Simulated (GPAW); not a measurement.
# Work function of 1T-NiS2 monolayer at several levels

Aim: the work function of both faces of 1T-NiS2 monolayer, and its spread over functionals and bases. Where a layer proves gapped, the work function hangs on where the smearing puts the Fermi level, and the band edges take its place.

Method: GPAW, PAW setups; layer in a repeated cell with vacuum, relaxation of atoms and in-plane cell, in the first sound run; inputs show where later runs differ, in GPAW 26.7.0.

This is a report of a sequence of runs, with most program output left out.

## Step 1: The starting structure

The cell holds 3 atoms: 2 S and 1 Ni. Cell: a = 3.350 Å, b = 3.350 Å, c = 20.037 Å, α = 90.0°, β = 90.0°, γ = 120.0°. Vacuum lies along c.

## Step 2: Relaxation

Forces are removed first; all later runs use this geometry.

run.py

```python
import json
import numpy as np
from ase import Atoms
from ase.filters import FrechetCellFilter
from ase.optimize import BFGS
from gpaw import GPAW, PW

slab = Atoms(
    ['S', 'Ni', 'S'],
    positions=[
        [1.67500, 0.96706, 9.00000],
        [0.00000, 0.00000, 10.01871],
        [-0.00000, 1.93412, 11.03741]],
    cell=[[3.35, 0.0, 0.0], [-1.675, 2.90119, 0.0], [0.0, 0.0, 20.0374]],
    pbc=[True, True, True])

slab.calc = GPAW(mode=PW(600), xc='PBE', kpts={'size': (9, 9, 1), 'gamma': True},
                 occupations={'name': 'fermi-dirac', 'width': 0.05}, nbands='160%',
                 convergence={'density': 1e-05}, maxiter=200,
                 symmetry={'tolerance': 1e-3}, txt='slab.txt')
result = {}
# The in-plane cell is free; stress needs a cell that repeats along all three vectors
path = []
opt = BFGS(FrechetCellFilter(slab, mask=[1, 1, 0, 0, 0, 1]), maxstep=0.2)
opt.attach(lambda: path.append((slab.get_potential_energy(), slab.positions.tolist(), slab.get_forces().tolist())))
result['relaxed'] = bool(opt.run(fmax=0.02, steps=45))
result['path'] = path
result['cell'] = slab.cell.tolist()
print('in-plane lattice', slab.cell.cellpar().round(4)[[0, 1, 5]])
energy = slab.get_potential_energy()
fermi = slab.calc.get_fermi_level()
v = slab.calc.get_electrostatic_potential().mean((0, 1)) - fermi
n = slab.calc.get_pseudo_density().mean((0, 1))
L = slab.cell[2, 2]
z = np.arange(len(v)) * L / len(v)
low, high = slab.positions[:, 2].min(), slab.positions[:, 2].max()
below, above = np.interp([low - 6.8, high + 6.8], z, v)
slopes = [np.interp(x, z, np.gradient(v, z)) for x in (low - 6.8, high + 6.8)]
eps = np.array([[slab.calc.get_eigenvalues(k, s) for k in range(len(slab.calc.get_ibz_k_points()))]
                for s in range(slab.calc.get_number_of_spins())]) - fermi
top, bottom = eps[eps < 0].max(), eps[eps > 0].min()
dipole = slab.get_dipole_moment()[2]
print(f'energy {energy:.4f} eV, Fermi level {fermi:.4f} eV, dipole {dipole:.5f} e A')
print(f'potential 6.8 A off the faces, from the Fermi level: lower {below:.4f} eV, upper {above:.4f} eV')
print(f'slope of the potential there: lower {slopes[0]:.5f}, upper {slopes[1]:.5f} eV/A')
print(f'nearest levels on the mesh: {top:.4f} and {bottom:.4f} eV')
print('magnetic moment', round(slab.get_magnetic_moment(), 3))
result.update(energy=energy, fermi=fermi, dipole=dipole, below=below, above=above, slopes=slopes, edges=[top, bottom],
              z=z.tolist(), v=v.tolist(), n=n.tolist(), positions=slab.positions.tolist(),
              forces=slab.get_forces(apply_constraint=False).tolist(), moments=slab.get_magnetic_moments().tolist())
json.dump(result, open('result.json', 'w'))
```

Command:

```console
$ OMP_NUM_THREADS=1 OPENBLAS_NUM_THREADS=1 python run.py
```

It took 4.6 min on 1 thread of Arm Neoverse V1, shared host; peak memory 0.36 GiB.

This run has no spin polarisation, although Ni can carry a moment.

This step gave:

- dipole along the normal: 6.57e-5 e·Å
- levels nearest the Fermi level on the mesh: -0.2752, 0.3401 eV from the Fermi level

The electrostatic potential energy of an electron (without an applied field's), less the Fermi level, planar mean by z:

```
z (Å)  electrostatic potential energy of an electron (without an applied field's), less the Fermi level, planar mean (eV)
  0.0                                                                                                                5.56
  0.5                                                                                                                5.56
  1.0                                                                                                                5.56
  1.5                                                                                                                5.56
  2.0                                                                                                                5.56
  2.5                                                                                                                5.56
  3.0                                                                                                                5.56
  3.5                                                                                                                5.56
  4.0                                                                                                                5.56
  4.5                                                                                                                5.56
  5.0                                                                                                                5.56
  5.5                                                                                                                5.55
  6.0                                                                                                                5.55
  6.5                                                                                                                5.52
  7.0                                                                                                                5.40
  7.5                                                                                                                4.83
  8.0                                                                                                                2.18
  8.5                                                                                                               -8.27
  9.0                                                                                                               -15.2
  9.5                                                                                                               -7.09
 10.0                                                                                                               -10.3
 10.5                                                                                                               -7.15
 11.0                                                                                                               -14.4
 11.5                                                                                                               -9.51
 12.0                                                                                                                1.77
 12.5                                                                                                                4.74
 13.0                                                                                                                5.38
 13.5                                                                                                                5.51
 14.0                                                                                                                5.55
 14.5                                                                                                                5.55
 15.0                                                                                                                5.55
 15.5                                                                                                                5.56
 16.0                                                                                                                5.56
 16.5                                                                                                                5.56
 17.0                                                                                                                5.56
 17.5                                                                                                                5.56
 18.0                                                                                                                5.56
 18.5                                                                                                                5.56
 19.0                                                                                                                5.56
 19.5                                                                                                                5.56
```

Table of pseudo valence density, planar mean by z:

```
z (Å)  pseudo valence density, planar mean (e/Å³)
  5.5                                      9.4e-5
  6.0                                      4.0e-4
  6.5                                     0.00175
  7.0                                     0.00805
  7.5                                      0.0384
  8.0                                       0.165
  8.5                                       0.374
  9.0                                       0.437
  9.5                                       0.721
 10.0                                        2.19
 10.5                                       0.796
 11.0                                       0.452
 11.5                                       0.378
 12.0                                       0.182
 12.5                                      0.0435
 13.0                                     0.00914
 13.5                                     0.00198
 14.0                                      4.5e-4
 14.5                                      1.1e-4
```

The relaxation lowered the energy of the cell by 0.329 eV (energies extrapolated to zero smearing; the optimiser's log prints free energies). The largest force left on a free atom is 0.0063 eV/Å.

## Step 3: The slab's potential

With the geometry fixed, the planar mean of the potential gives the vacuum level on each side.

This step: GPAW, PAW setups; slab in vacuum (GPAW 26.7.0).

The cell differs from the one that the last finished run ended in (c 20.037 → 20.353 Å).

Changes to run.py since step 2:

```diff
@@ -3,4 +3,2 @@
 from ase import Atoms
-from ase.filters import FrechetCellFilter
-from ase.optimize import BFGS
 from gpaw import GPAW, PW
@@ -10,21 +8,14 @@
     positions=[
-        [1.67500, 0.96706, 9.00000],
-        [0.00000, 0.00000, 10.01871],
-        [-0.00000, 1.93412, 11.03741]],
-    cell=[[3.35, 0.0, 0.0], [-1.675, 2.90119, 0.0], [0.0, 0.0, 20.0374]],
-    pbc=[True, True, True])
+        [1.67657, 0.96797, 9.00000],
+        [0.00000, 0.00000, 10.17643],
+        [-0.00000, 1.93593, 11.35285]],
+    cell=[[3.35314, 0.0, 0.0], [-1.67657, 2.90391, 0.0], [0.0, 0.0, 20.3528]],
+    pbc=[True, True, False])
 
-slab.calc = GPAW(mode=PW(600), xc='PBE', kpts={'size': (9, 9, 1), 'gamma': True},
+slab.calc = GPAW(mode=PW(400), xc='PBE', kpts={'size': (9, 9, 1), 'gamma': True},
                  occupations={'name': 'fermi-dirac', 'width': 0.05}, nbands='160%',
                  convergence={'density': 1e-05}, maxiter=200,
+                 poissonsolver={'dipolelayer': 'xy'},
                  symmetry={'tolerance': 1e-3}, txt='slab.txt')
 result = {}
-# The in-plane cell is free; stress needs a cell that repeats along all three vectors
-path = []
-opt = BFGS(FrechetCellFilter(slab, mask=[1, 1, 0, 0, 0, 1]), maxstep=0.2)
-opt.attach(lambda: path.append((slab.get_potential_energy(), slab.positions.tolist(), slab.get_forces().tolist())))
-result['relaxed'] = bool(opt.run(fmax=0.02, steps=45))
-result['path'] = path
-result['cell'] = slab.cell.tolist()
-print('in-plane lattice', slab.cell.cellpar().round(4)[[0, 1, 5]])
 energy = slab.get_potential_energy()
```

Wall time 22 s (1 thread); peak memory 0.18 GiB.

Numbers from this step:

```
dipole along the normal                    : 3.98e-4 e·Å
levels nearest the Fermi level on the mesh : -0.2769, 0.3419 eV from the Fermi level
upper work function                        : 5.553 eV
lower work function                        : 5.561 eV
upper ionisation energy                    : 5.830 eV
```

Table of electrostatic potential energy of an electron (without an applied field's), less the Fermi level, planar mean by z:

```
z (Å)  electrostatic potential energy of an electron (without an applied field's), less the Fermi level, planar mean (eV)
    0                                                                                                                5.56
    1                                                                                                                5.56
    2                                                                                                                5.56
    3                                                                                                                5.56
    4                                                                                                                5.56
    5                                                                                                                5.56
    6                                                                                                                5.56
    7                                                                                                                5.46
    8                                                                                                                3.46
    9                                                                                                               -16.9
   10                                                                                                               -9.50
   11                                                                                                               -10.5
   12                                                                                                              -0.512
   13                                                                                                                5.26
   14                                                                                                                5.54
   15                                                                                                                5.55
   16                                                                                                                5.55
   17                                                                                                                5.55
   18                                                                                                                5.55
   19                                                                                                                5.55
   20                                                                                                                5.55
```

Pseudo valence density, planar mean against z:

z (Å), pseudo valence density, planar mean (e/Å³) and a bar:
```
     0.00       0.00 
     0.64       0.00 
     1.06       0.00 
     1.70       0.00 
     2.12       0.00 
     2.76       0.00 
     3.18       0.00 
     3.82       0.00 
     4.45       0.00 
     4.88       0.00 
     5.51       0.00 
     5.94       0.00 
     6.57       0.00 
     7.00       0.00 
     7.63       0.04 #
     8.27       0.22 ####
     8.69       0.38 #######
     9.33       0.50 #########
     9.75       0.92 ################
    10.39       1.71 ##############################
    10.81       0.58 ##########
    11.45       0.36 ######
    11.87       0.32 ######
    12.51       0.07 #
    13.14       0.01 
    13.57       0.00 
    14.20       0.00 
    14.63       0.00 
    15.26       0.00 
    15.69       0.00 
    16.32       0.00 
    16.96       0.00 
    17.38       0.00 
    18.02       0.00 
    18.44       0.00 
    19.08       0.00 
    19.50       0.00 
    20.14       0.00
```

The layer is gapped, so the Fermi level lies somewhere inside the gap, set by smearing and numerics, and these work functions are no property of the material; the band edges below the vacuum level are. The potential is flat to 1.9e-5 eV/Å where it is read, so the vacuum is wide enough.

## Step 4: Self-consistent run: xc = "vdW-DF2"

The same geometry under vdW-DF2, to see how far the functional moves the levels against the vacuum (the van der Waals functionals take revPBE setups).

Changes to run.py since step 3:

```diff
@@ -14,3 +14,3 @@
 
-slab.calc = GPAW(mode=PW(400), xc='PBE', kpts={'size': (9, 9, 1), 'gamma': True},
+slab.calc = GPAW(mode=PW(400), xc='vdW-DF2', kpts={'size': (9, 9, 1), 'gamma': True},
                  occupations={'name': 'fermi-dirac', 'width': 0.05}, nbands='160%',
```

Elapsed: 29 s, on 1 thread; peak memory 0.31 GiB.

Numbers from this step:

```
dipole along the normal                    : 3.97e-4 e·Å
levels nearest the Fermi level on the mesh : -0.2811, 0.3398 eV from the Fermi level
upper work function                        : 5.981 eV
lower work function                        : 5.990 eV
upper ionisation energy                    : 6.262 eV
```

Table of electrostatic potential energy of an electron (without an applied field's), less the Fermi level, planar mean by z:

```
z (Å)  electrostatic potential energy of an electron (without an applied field's), less the Fermi level, planar mean (eV)
    0                                                                                                                5.99
    1                                                                                                                5.99
    2                                                                                                                5.99
    3                                                                                                                5.99
    4                                                                                                                5.99
    5                                                                                                                5.99
    6                                                                                                                5.98
    7                                                                                                                5.87
    8                                                                                                                3.71
    9                                                                                                               -16.9
   10                                                                                                               -9.60
   11                                                                                                               -10.5
   12                                                                                                              -0.331
   13                                                                                                                5.64
   14                                                                                                                5.96
   15                                                                                                                5.98
   16                                                                                                                5.98
   17                                                                                                                5.98
   18                                                                                                                5.98
   19                                                                                                                5.98
   20                                                                                                                5.98
```

The pseudo valence density, planar mean by z:

```
z (Å)  pseudo valence density, planar mean (e/Å³)
    5                                      2.0e-5
    6                                      3.3e-4
    7                                     0.00563
    8                                       0.110
    9                                       0.387
   10                                        1.79
   11                                       0.514
   12                                       0.255
   13                                      0.0165
   14                                      8.8e-4
   15                                      5.3e-5
```

Force by atom:

```
atom  x (eV/Å)  y (eV/Å)  z (eV/Å)  size
  S1      0.00      0.00     -1.03  1.03
 Ni2      0.00      0.00      0.00  0.00
  S3      0.00      0.00      1.03  1.03
```

The highest filled level lies 0.281 eV under the Fermi level, so the ionisation energy from the upper face is 5.981 + 0.281 = 6.262 eV, against 5.830 eV in the base run.

[end of part 1 of 3]

[Logs are printed without paths, hosts, clocks, repeated set-up lines and the standing remarks that a program may print on its own settings, such as how far it seeks lower states.]

[Hosts, paths, dates, database ids (printed as entryN), source tags and the programs' standing remarks are cut or masked in the printed files.]
